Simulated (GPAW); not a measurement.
Planning a run of GPAW 26.7.0 on MgBr2 (1T monolayer). The input:

```python
import json
import numpy as np
from gpaw.mpi import world
from gpaw.response.g0w0 import G0W0

gw = G0W0('full.gpw',
    filename='gw',
    kpts=[0],
    bands=(10, 14),
    ecut=24,
    nbands=48,
    truncation='2D',
    integrate_gamma='sphere',
    q0_correction=True,
    frequencies={'type': 'nonlinear', 'domega0': 0.15, 'omega2': 15.0},
    eta=0.1,
    nblocksmax=True)
gw.calculate()
res = {mode: {k: v for k, v in r.items() if k != 'sigma_eskwn'}
       for mode, r in gw.all_results.items()}

if world.rank == 0:
    with open('result.json', 'w') as f:
        json.dump(res, f, default=lambda x: x.tolist())
```

```sh
mpirun -n 4 gpaw python run.py
```

The stored states that it reads are on a 12×12×1 mesh. The cell holds 3 atoms: 1 Mg and 2 Br. Its edges and angles: a = 3.883 Å, b = 3.883 Å, c = 14.000 Å, α = 90.0°, β = 90.0°, γ = 120.0°. Vacuum lies along c.

**Question.** How long will it take on 4 MPI ranks of Arm Neoverse V1, shared host, and how much memory?

It took 2 min; on shared hardware allow 60 s to 4 min. Peak host memory was 2.2 GiB.

The screening grows as filled bands × empty bands × pairs of k points, times the square of the screening basis for the matrix.

[Paths, hosts, dates, memory and timing lines, banners, echoed tables and standing remarks are left out of the program output.]

[Logs are printed without paths, hosts, clocks, repeated set-up lines and the standing remarks that a program may print on its own settings, such as how far it seeks lower states.]

[Runs of the session that timed out or met a known fault of the program may be left out.]

[Hosts, paths, dates, database ids (printed as entryN), source tags and the programs' standing remarks are cut or masked in the printed files.]
